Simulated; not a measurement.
# K on Rh(100): change of the work function, part 2 of 5

Aim: the work function of Rh(100) at several coverages of K (hollow site), and the dipole that each adsorbate carries.

Plane-wave DFT, PBE, built-in PAW (the session's first sound run).

So far, work function, upper face (eV): step 2 (the clean slab) 5.08.

## 3. Adsorbate added, k-mesh 4×4×1, coverage 0.111 ML

System of this step: KRh36 (K/Rh(100)). The cell holds 37 atoms: 36 Rh and 1 K. Its edges and angles: a = 8.061 Å, b = 8.061 Å, c = 26.784 Å, α = 90.0°, β = 90.0°, γ = 90.0°. Vacuum lies along c.

The clean slab as it ended is repeated in the plane and the adsorbate is set on one face; the cell's size fixes the coverage, and the k-mesh shrinks with it to keep the sampling density about even. Adsorbate and upper layers relax, since the dipole depends on the height.

input.yaml reads:

```yaml
crystal:
  lattice:
    - [8.0610173055, 0.0, 0.0]
    - [0.0, 8.0610173055, 0.0]
    - [0.0, 0.0, 26.78417639]
  atoms:
    - { symbol: Rh, position: [0.1666666667, 0.1666666667, 0.3360192925] }
    - { symbol: Rh, position: [0.0, 0.0, 0.4069566987] }
    - { symbol: Rh, position: [0.1666666667, 0.1666666667, 0.4792828652] }
    - { symbol: Rh, position: [0.0, 0.0, 0.5488293185] }
    - { symbol: Rh, position: [0.1666666667, 0.5, 0.3360192925] }
    - { symbol: Rh, position: [0.0, 0.3333333333, 0.4069566987] }
    - { symbol: Rh, position: [0.1666666667, 0.5, 0.4792828652] }
    - { symbol: Rh, position: [0.0, 0.3333333333, 0.5488293185] }
    - { symbol: Rh, position: [0.1666666667, 0.8333333333, 0.3360192925] }
    - { symbol: Rh, position: [0.0, 0.6666666667, 0.4069566987] }
    - { symbol: Rh, position: [0.1666666667, 0.8333333333, 0.4792828652] }
    - { symbol: Rh, position: [0.0, 0.6666666667, 0.5488293185] }
    - { symbol: Rh, position: [0.5, 0.1666666667, 0.3360192925] }
    - { symbol: Rh, position: [0.3333333333, 0.0, 0.4069566987] }
    - { symbol: Rh, position: [0.5, 0.1666666667, 0.4792828652] }
    - { symbol: Rh, position: [0.3333333333, 0.0, 0.5488293185] }
    - { symbol: Rh, position: [0.5, 0.5, 0.3360192925] }
    - { symbol: Rh, position: [0.3333333333, 0.3333333333, 0.4069566987] }
    - { symbol: Rh, position: [0.5, 0.5, 0.4792828652] }
    - { symbol: Rh, position: [0.3333333333, 0.3333333333, 0.5488293185] }
    - { symbol: Rh, position: [0.5, 0.8333333333, 0.3360192925] }
    - { symbol: Rh, position: [0.3333333333, 0.6666666667, 0.4069566987] }
    - { symbol: Rh, position: [0.5, 0.8333333333, 0.4792828652] }
    - { symbol: Rh, position: [0.3333333333, 0.6666666667, 0.5488293185] }
    - { symbol: Rh, position: [0.8333333333, 0.1666666667, 0.3360192925] }
    - { symbol: Rh, position: [0.6666666667, 0.0, 0.4069566987] }
    - { symbol: Rh, position: [0.8333333333, 0.1666666667, 0.4792828652] }
    - { symbol: Rh, position: [0.6666666667, 0.0, 0.5488293185] }
    - { symbol: Rh, position: [0.8333333333, 0.5, 0.3360192925] }
    - { symbol: Rh, position: [0.6666666667, 0.3333333333, 0.4069566987] }
    - { symbol: Rh, position: [0.8333333333, 0.5, 0.4792828652] }
    - { symbol: Rh, position: [0.6666666667, 0.3333333333, 0.5488293185] }
    - { symbol: Rh, position: [0.8333333333, 0.8333333333, 0.3360192925] }
    - { symbol: Rh, position: [0.6666666667, 0.6666666667, 0.4069566987] }
    - { symbol: Rh, position: [0.8333333333, 0.8333333333, 0.4792828652] }
    - { symbol: Rh, position: [0.6666666667, 0.6666666667, 0.5488293185] }
    - { symbol: K, position: [0.1666666667, 0.1666666667, 0.6639807075] }
kpoints:
  mp_grid: { grid: [4, 4, 1] }
hamiltonian:
  xc: pbe
scf:
  occupations: { method: fermi_dirac, width: 0.1 }
  convergence: { dr2_threshold: 1.0e-08 }
efield:
  axis: 3
  dipole_correction: true
  ramp_position: 0.97
  ramp_width: 0.06
relax:
  f_tol: 0.02
  max_steps: 60
  constraints:
    - { sites: [0, 1, 4, 5, 8, 9, 12, 13, 16, 17, 20, 21, 24, 25, 28, 29, 32, 33] }
output:
  bader: true
  write_potential: true
  write_density: true
  volumetric_format: npy
```

Command:

```sh
dft run input.yaml --threads 4 --pin off --max-ram 12288MiB --backend cpu --events-out ev --progress --plain --runs-dir out
```

Numbers of over 12 decimals in the logs are rounded to 6 here.

What it wrote:

```text
[...]
Crystal: 37 atoms, lattice volume = 1740.436 Å³
Basis set: ecut = 420 eV, 34001 PW (Γ), exchange–correlation on 108×108×360 points (8 copies of the dense FFT grid, shifted against one another)
Bands: 373, of which v1, the nominal top of the filled ones, is band 311 counted from 1 (310 counted from 0)
Symmetry: 8 space group operations
[...]
k-points: 6 of 16
[...]
SCF iter   1: F=—  HF=-232024.467134 eV  |F-HF|=—  |Δ(HF+E_count)|=         —  Δρ=7.44e-3  dr2=9.34e0  ethr=1.77e-3  p=1.107 e·Å  D=1.15e-1 V/Å  ΔV_dip=-3.08 eV  dr2_dipole=1.95e0  V_vac-E_F(+/−)=1.70/4.78 eV  ⟨swp⟩=7.3  Hψ=8772  notcnv=0  defer=55
[...]
SCF iter  11: F=-232024.301010 eV  HF=-232024.301010 eV  |F-HF|=5.13e-8  |Δ(HF+E_count)|=   1.09e-7  Δρ=3.92e-7  dr2=6.31e-9  ethr=1.61e-12  p=1.107 e·Å  D=1.15e-1 V/Å  ΔV_dip=-3.08 eV  dr2_dipole=1.83e-10  V_vac-E_F(+/−)=2.00/5.08 eV  ⟨swp⟩=9.2  Hψ=15122  notcnv=0
SCF 1 converged in 11 iterations: F = -232024.301010 eV  dr2 = 6.31e-9
[...]
relax step   1: F+E_penalty+E_count = -232024.30100958 eV  Δ(F+E_penalty+E_count) = +0.000e0 eV  max|allowed force component| = 6.213e-1 eV/Å  Δτ_max = 0.0000 Å  (11 SCF iters, accepted)
[...]
SCF iter  10: F=-232024.364461 eV  HF=-232024.364461 eV  |F-HF|=1.89e-8  |Δ(HF+E_count)|=   1.97e-8  Δρ=2.03e-7  dr2=1.35e-9  ethr=1.61e-12  p=1.045 e·Å  D=1.09e-1 V/Å  ΔV_dip=-2.91 eV  dr2_dipole=5.74e-11  V_vac-E_F(+/−)=2.17/5.08 eV  ⟨swp⟩=8.8  Hψ=13699  notcnv=0
SCF 2 converged in 10 iterations: F = -232024.364461 eV  dr2 = 1.35e-9
[...]
relax step   2: F+E_penalty+E_count = -232024.36446070 eV  Δ(F+E_penalty+E_count) = -6.345e-2 eV  max|allowed force component| = 4.585e-1 eV/Å  Δτ_max = 0.1208 Å  (10 SCF iters, accepted)
SCF iter   1: F=—  HF=-232024.426659 eV  |F-HF|=—  |Δ(HF+E_count)|=         —  Δρ=2.08e-3  dr2=3.81e-1  ethr=5.61e-4  p=1.045 e·Å  D=1.09e-1 V/Å  ΔV_dip=-2.91 eV  dr2_dipole=8.90e-2  V_vac-E_F(+/−)=2.18/5.09 eV  ⟨swp⟩=4.2  Hψ=4553  notcnv=0  defer=97
[...]
SCF iter  10: F=-232024.419771 eV  HF=-232024.419771 eV  |F-HF|=2.91e-8  |Δ(HF+E_count)|=   6.54e-8  Δρ=3.72e-7  dr2=5.71e-9  ethr=1.61e-12  p=0.938 e·Å  D=9.75e-2 V/Å  ΔV_dip=-2.61 eV  dr2_dipole=2.93e-10  V_vac-E_F(+/−)=2.47/5.08 eV  ⟨swp⟩=9.3  Hψ=14935  notcnv=0
SCF 3 converged in 10 iterations: F = -232024.419771 eV  dr2 = 5.71e-9
relax step   3: F+E_penalty+E_count = -232024.41977108 eV  Δ(F+E_penalty+E_count) = -5.531e-2 eV  max|allowed force component| = 5.967e-2 eV/Å  Δτ_max = 0.1954 Å  (10 SCF iters, accepted)
SCF iter   1: F=—  HF=-232024.420334 eV  |F-HF|=—  |Δ(HF+E_count)|=         —  Δρ=4.06e-4  dr2=1.84e-3  ethr=3.00e-5  p=0.938 e·Å  D=9.75e-2 V/Å  ΔV_dip=-2.61 eV  dr2_dipole=9.22e-5  V_vac-E_F(+/−)=2.47/5.08 eV  ⟨swp⟩=3.8  Hψ=4182  notcnv=0  defer=115
[...]
SCF iter   8: F=-232024.420906 eV  HF=-232024.420906 eV  |F-HF|=2.60e-8  |Δ(HF+E_count)|=   4.43e-8  Δρ=3.53e-7  dr2=3.72e-9  ethr=1.61e-12  p=0.920 e·Å  D=9.56e-2 V/Å  ΔV_dip=-2.56 eV  dr2_dipole=2.33e-10  V_vac-E_F(+/−)=2.52/5.08 eV  ⟨swp⟩=10.0  Hψ=15818  notcnv=0
SCF 4 converged in 8 iterations: F = -232024.420906 eV  dr2 = 3.72e-9
relax step   4: F+E_penalty+E_count = -232024.42090596 eV  Δ(F+E_penalty+E_count) = -1.135e-3 eV  max|allowed force component| = 1.563e-2 eV/Å  Δτ_max = 0.0389 Å  (8 SCF iters, accepted)
NSCF: frozen V_eff on 6 k-points
[...]
WARN: The output density's exchange-correlation potential varies sharply where the density is thin. Do not read a vacuum level from v_tot or v_xc, or from such a field of the output density. On a cell that repeats whose density bears no net charge and no dipole along the vacuum's axis use v_es (v_loc + v_h of the components); under efield.dipole_correction with no amplitude use v_es + v_field, which holds any externa [...]
SCF converged after 8 iterations
Free energy (F): -232024.420906 eV
[...]
Internal energy: -232022.146201 eV  (E = F + TS)
E sigma→0 (E₀):  -232023.283554 eV
Entropy (-TS):   -2.274705 eV (-61.479 meV/atom)
Fermi energy:    3.804654 eV
Dipole field:    D = 0.095648 V/Å  (p = 0.919967 e·Å, saw-weighted, corrected)
Work function:   Φ+ = 2.5164 eV   Φ− = 5.0782 eV
[...]
--- Forces (eV/Å), atoms counted from 1 ---
  atom   1  Rh    -0.00000000     0.00000000     0.26532332
  atom   2  Rh    -0.00648089    -0.00648089    -0.25402806
  atom   3  Rh    -0.00000000     0.00000000     0.00403547
  atom   4  Rh    -0.00020756    -0.00020756     0.00467990
  atom   5  Rh     0.00000000    -0.00344561     0.26844540
  atom   6  Rh    -0.00648089     0.00648089    -0.25402806
  atom   7  Rh     0.00000000     0.00030395     0.00257154
  atom   8  Rh    -0.00020756     0.00020756     0.00467990
  atom   9  Rh     0.00000000     0.00344561     0.26844540
  atom  10  Rh    -0.00861580     0.00000000    -0.29293993
  atom  11  Rh     0.00000000    -0.00030395     0.00257154
  atom  12  Rh     0.00167817     0.00000000     0.00436954
  atom  13  Rh    -0.00344561     0.00000000     0.26844540
  atom  14  Rh     0.00648089    -0.00648089    -0.25402806
  atom  15  Rh     0.00030395     0.00000000     0.00257154
  atom  16  Rh     0.00020756    -0.00020756     0.00467990
  atom  17  Rh    -0.00129355    -0.00129355     0.27780694
  atom  18  Rh     0.00648089     0.00648089    -0.25402806
  atom  19  Rh     0.00063179     0.00063179     0.00012375
  atom  20  Rh     0.00020756     0.00020756     0.00467990
  atom  21  Rh    -0.00129355     0.00129355     0.27780694
  atom  22  Rh     0.00861580     0.00000000    -0.29293993
  atom  23  Rh     0.00063179    -0.00063179     0.00012375
  atom  24  Rh    -0.00167817     0.00000000     0.00436954
  atom  25  Rh     0.00344561     0.00000000     0.26844540
  atom  26  Rh     0.00000000    -0.00861580    -0.29293993
  atom  27  Rh    -0.00030395     0.00000000     0.00257154
  atom  28  Rh     0.00000000     0.00167817     0.00436954
  atom  29  Rh     0.00129355    -0.00129355     0.27780694
  atom  30  Rh     0.00000000     0.00861580    -0.29293993
  atom  31  Rh    -0.00063179     0.00063179     0.00012375
  atom  32  Rh     0.00000000    -0.00167817     0.00436954
  atom  33  Rh     0.00129355     0.00129355     0.27780694
  atom  34  Rh     0.00000000     0.00000000    -0.33413295
  atom  35  Rh    -0.00063179    -0.00063179     0.00012375
  atom  36  Rh     0.00000000     0.00000000     0.00502016
  atom  37  K     -0.00000000     0.00000000     0.01562682
  max |Σ_I F_I| component: 1.09e-5 eV/Å
--- Band table (eV; the first three rows and the last of 6) ---
  k-point 0: bands = [... 307 lower, 3.7204, 3.7287, 3.7292, 3.7292, 3.8695, 3.8701, 3.8701, 3.8715, ... 58 higher]
  k-point 1: bands = [... 307 lower, 3.7474, 3.7744, 3.7776, 3.7900, 3.7907, 3.8010, 3.8439, 3.9161, ... 58 higher]
  k-point 2: bands = [... 307 lower, 3.8339, 3.8379, 3.8395, 3.8473, 3.8543, 3.8561, 3.8581, 3.8630, ... 58 higher]
  k-point 5: bands = [... 307 lower, 3.6965, 3.6994, 3.7009, 3.7009, 3.7199, 3.8269, 3.8269, 3.8704, ... 58 higher]
--- Relaxed structure (4 steps of the walk, 4 accepted, 0 SCFs on fresh bases) ---
  F+E_penalty+E_count = -232024.42090596 eV   max|allowed force component| = 1.563e-2 eV/Å
  atoms:
    - { symbol: Rh, position: [0.166667, 0.166667, 0.3360192925] }
    - { symbol: Rh, position: [1.6666659794015235e-11, 1.6666659794015235e-11, 0.406957] }
    - { symbol: Rh, position: [0.166667, 0.166667, 0.479440] }
    - { symbol: Rh, position: [-0.000242205, -0.000242205, 0.548523] }
    - { symbol: Rh, position: [0.166667, 0.500000, 0.3360192925] }
    - { symbol: Rh, position: [1.6666659794015235e-11, 0.333333, 0.406957] }
    - { symbol: Rh, position: [0.166667, 0.500436, 0.479384] }
    - { symbol: Rh, position: [-0.000242205, 0.333576, 0.548523] }
    - { symbol: Rh, position: [0.166667, 0.833333, 0.3360192925] }
    - { symbol: Rh, position: [1.6666659794015235e-11, 0.666667, 0.406957] }
    - { symbol: Rh, position: [0.166667, 0.832898, 0.479384] }
    - { symbol: Rh, position: [2.0726201117590753e-5, 0.666667, 0.549157] }
    - { symbol: Rh, position: [0.500000, 0.166667, 0.3360192925] }
    - { symbol: Rh, position: [0.333333, 1.6666659794015235e-11, 0.406957] }
    - { symbol: Rh, position: [0.500436, 0.166667, 0.479384] }
    - { symbol: Rh, position: [0.333576, -0.000242205, 0.548523] }
    - { symbol: Rh, position: [0.500000, 0.500000, 0.3360192925] }
    - { symbol: Rh, position: [0.333333, 0.333333, 0.406957] }
    - { symbol: Rh, position: [0.500380, 0.500380, 0.479361] }
    - { symbol: Rh, position: [0.333576, 0.333576, 0.548523] }
    - { symbol: Rh, position: [0.500000, 0.833333, 0.3360192925] }
    - { symbol: Rh, position: [0.333333, 0.666667, 0.406957] }
    - { symbol: Rh, position: [0.500380, 0.832954, 0.479361] }
    - { symbol: Rh, position: [0.333313, 0.666667, 0.549157] }
    - { symbol: Rh, position: [0.833333, 0.166667, 0.3360192925] }
    - { symbol: Rh, position: [0.666667, 1.6666659794015235e-11, 0.406957] }
    - { symbol: Rh, position: [0.832898, 0.166667, 0.479384] }
    - { symbol: Rh, position: [0.666667, 2.072620111759075e-5, 0.549157] }
    - { symbol: Rh, position: [0.833333, 0.500000, 0.3360192925] }
    - { symbol: Rh, position: [0.666667, 0.333333, 0.406957] }
    - { symbol: Rh, position: [0.832954, 0.500380, 0.479361] }
    - { symbol: Rh, position: [0.666667, 0.333313, 0.549157] }
    - { symbol: Rh, position: [0.833333, 0.833333, 0.3360192925] }
    - { symbol: Rh, position: [0.666667, 0.666667, 0.406957] }
    - { symbol: Rh, position: [0.832954, 0.832954, 0.479361] }
    - { symbol: Rh, position: [0.666667, 0.666667, 0.549041] }
    - { symbol: K, position: [0.166667, 0.166667, 0.650723] }
--- Bader charges: 37 sites ---
  site symbol  charge [e]  shift [e]
     0     Rh     -0.0414     0.0001
     1     Rh      0.0383     0.0001
     2     Rh      0.0368     0.0001
     3     Rh     -0.1711     0.0001
     4     Rh     -0.0408     0.0001
     5     Rh      0.0383     0.0001
     6     Rh      0.0365     0.0001
     7     Rh     -0.1711     0.0001
     8     Rh     -0.0408     0.0001
     9     Rh      0.0384     0.0001
    10     Rh      0.0365     0.0001
    11     Rh     -0.0859     0.0001
    12     Rh     -0.0408     0.0001
    13     Rh      0.0383     0.0001
    14     Rh      0.0365     0.0001
    15     Rh     -0.1711     0.0001
    16     Rh     -0.0403     0.0001
    17     Rh      0.0383     0.0001
    18     Rh      0.0381     0.0001
    19     Rh     -0.1711     0.0001
    20     Rh     -0.0403     0.0001
    21     Rh      0.0384     0.0001
    22     Rh      0.0381     0.0001
    23     Rh     -0.0859     0.0001
    24     Rh     -0.0408     0.0001
    25     Rh      0.0384     0.0001
    26     Rh      0.0365     0.0001
    27     Rh     -0.0859     0.0001
    28     Rh     -0.0403     0.0001
    29     Rh      0.0384     0.0001
    30     Rh      0.0381     0.0001
    31     Rh     -0.0859     0.0001
    32     Rh     -0.0403     0.0001
    33     Rh      0.0404     0.0001
    34     Rh      0.0381     0.0001
    35     Rh     -0.0710     0.0001
    36      K      0.7826     0.0000
  estimated error of the sums over rays = 5.1e-4 e
```

The job ended after 13 min (4 threads of Arm Neoverse V1, shared host; peak memory 9.1 GiB; 53 min of CPU time).

The steps of the relaxation:

```tsv
step	energy less that of the first step (eV)	largest force component (eV/Å)
1	0.0000	0.6213
2	-0.0635	0.4585
3	-0.1188	0.0597
4	-0.1199	0.0156
```

Forces are held to the 8 operations that the run works with; a distortion that breaks them can't arise in this run.

The atoms that moved most (Å):

```tsv
atom	dx	dy	dz	length
K37	0.000	0.000	-0.355	0.355
Rh32	0.000	0.000	0.009	0.009
Rh24	0.000	0.000	0.009	0.009
Rh12	0.000	0.000	0.009	0.009
Rh28	0.000	0.000	0.009	0.009
Rh4	-0.002	-0.002	-0.008	0.009
Rh8	-0.002	0.002	-0.008	0.009
Rh16	0.002	-0.002	-0.008	0.009
```

The relaxed structure:

```xyz
37
Lattice="8.0610 0.0000 0.0000 0.0000 8.0610 0.0000 0.0000 0.0000 26.7842" Properties=species:S:1:pos:R:3
Rh    1.3435    1.3435    9.0000
Rh    0.0000    0.0000   10.9000
Rh    1.3435    1.3435   12.8414
Rh   -0.0020   -0.0020   14.6917
Rh    1.3435    4.0305    9.0000
Rh    0.0000    2.6870   10.9000
Rh    1.3435    4.0340   12.8399
Rh   -0.0020    2.6890   14.6917
Rh    1.3435    6.7175    9.0000
Rh    0.0000    5.3740   10.9000
Rh    1.3435    6.7140   12.8399
Rh    0.0002    5.3740   14.7087
Rh    4.0305    1.3435    9.0000
Rh    2.6870    0.0000   10.9000
Rh    4.0340    1.3435   12.8399
Rh    2.6890   -0.0020   14.6917
Rh    4.0305    4.0305    9.0000
Rh    2.6870    2.6870   10.9000
Rh    4.0336    4.0336   12.8393
Rh    2.6890    2.6890   14.6917
Rh    4.0305    6.7175    9.0000
Rh    2.6870    5.3740   10.9000
Rh    4.0336    6.7145   12.8393
Rh    2.6868    5.3740   14.7087
Rh    6.7175    1.3435    9.0000
Rh    5.3740    0.0000   10.9000
Rh    6.7140    1.3435   12.8399
Rh    5.3740    0.0002   14.7087
Rh    6.7175    4.0305    9.0000
Rh    5.3740    2.6870   10.9000
Rh    6.7145    4.0336   12.8393
Rh    5.3740    2.6868   14.7087
Rh    6.7175    6.7175    9.0000
Rh    5.3740    5.3740   10.9000
Rh    6.7145    6.7145   12.8393
Rh    5.3740    5.3740   14.7056
K     1.3435    1.3435   17.4291
```

Numbers from this step:

```yaml
energy_at_zero_smearing: -232023.2836 eV
work_function_upper_face: 2.516 eV
work_function_lower_face: 5.078 eV
dipole_along_the_normal: 0.9200 e·Å
step_between_the_vacuum_levels: -2.562 eV
```

Running mean over 1.9 Å of the planar mean; the ramp of the sawtooth is left out. Electron's electrostatic potential energy less the Fermi level against z:

```tsv
z (Å)	electron's electrostatic potential energy less the Fermi level (eV)
3.5	5.08
4.0	5.08
4.5	5.08
5.0	5.07
5.5	5.06
6.0	5.03
6.5	4.89
7.0	4.39
7.5	2.20
8.0	-3.60
8.5	-9.84
9.0	-12.4
9.5	-12.9
10.0	-13.0
10.5	-13.1
11.0	-13.1
11.5	-12.8
12.0	-12.7
12.5	-13.0
13.0	-13.3
13.5	-13.5
14.0	-13.4
14.5	-12.9
15.0	-11.4
15.5	-6.51
16.0	-0.330
16.5	2.49
17.0	2.47
17.5	2.11
18.0	1.99
18.5	2.19
19.0	2.43
19.5	2.50
20.0	2.51
20.5	2.51
21.0	2.52
21.5	2.52
22.0	2.52
22.5	2.52
23.0	2.52
23.5	2.52
```

The relaxation took 4 steps and lowered the energy by 0.12 eV; the largest force on the free atoms ends at 0.016 eV/Å.

The covered face has 2.52 eV, -2.57 eV against the clean one; the bare back face has moved by -0.00 eV, a measure of how thin the slab is.

(Part 2 of 5 ends here.)

[Logs are printed without paths, hosts, clocks, repeated set-up lines and the standing remarks that a program may print on its own settings, such as how far it seeks lower states.]

[Hosts, paths, dates, database ids (printed as entryN), source tags and the programs' standing remarks are cut or masked in the printed files.]

[Maps of the electrostatic potential energy from the program leave out the sawtooth potential of an applied field or a dipole correction, so their vacuum need not be flat; planar profiles and work functions include it.]
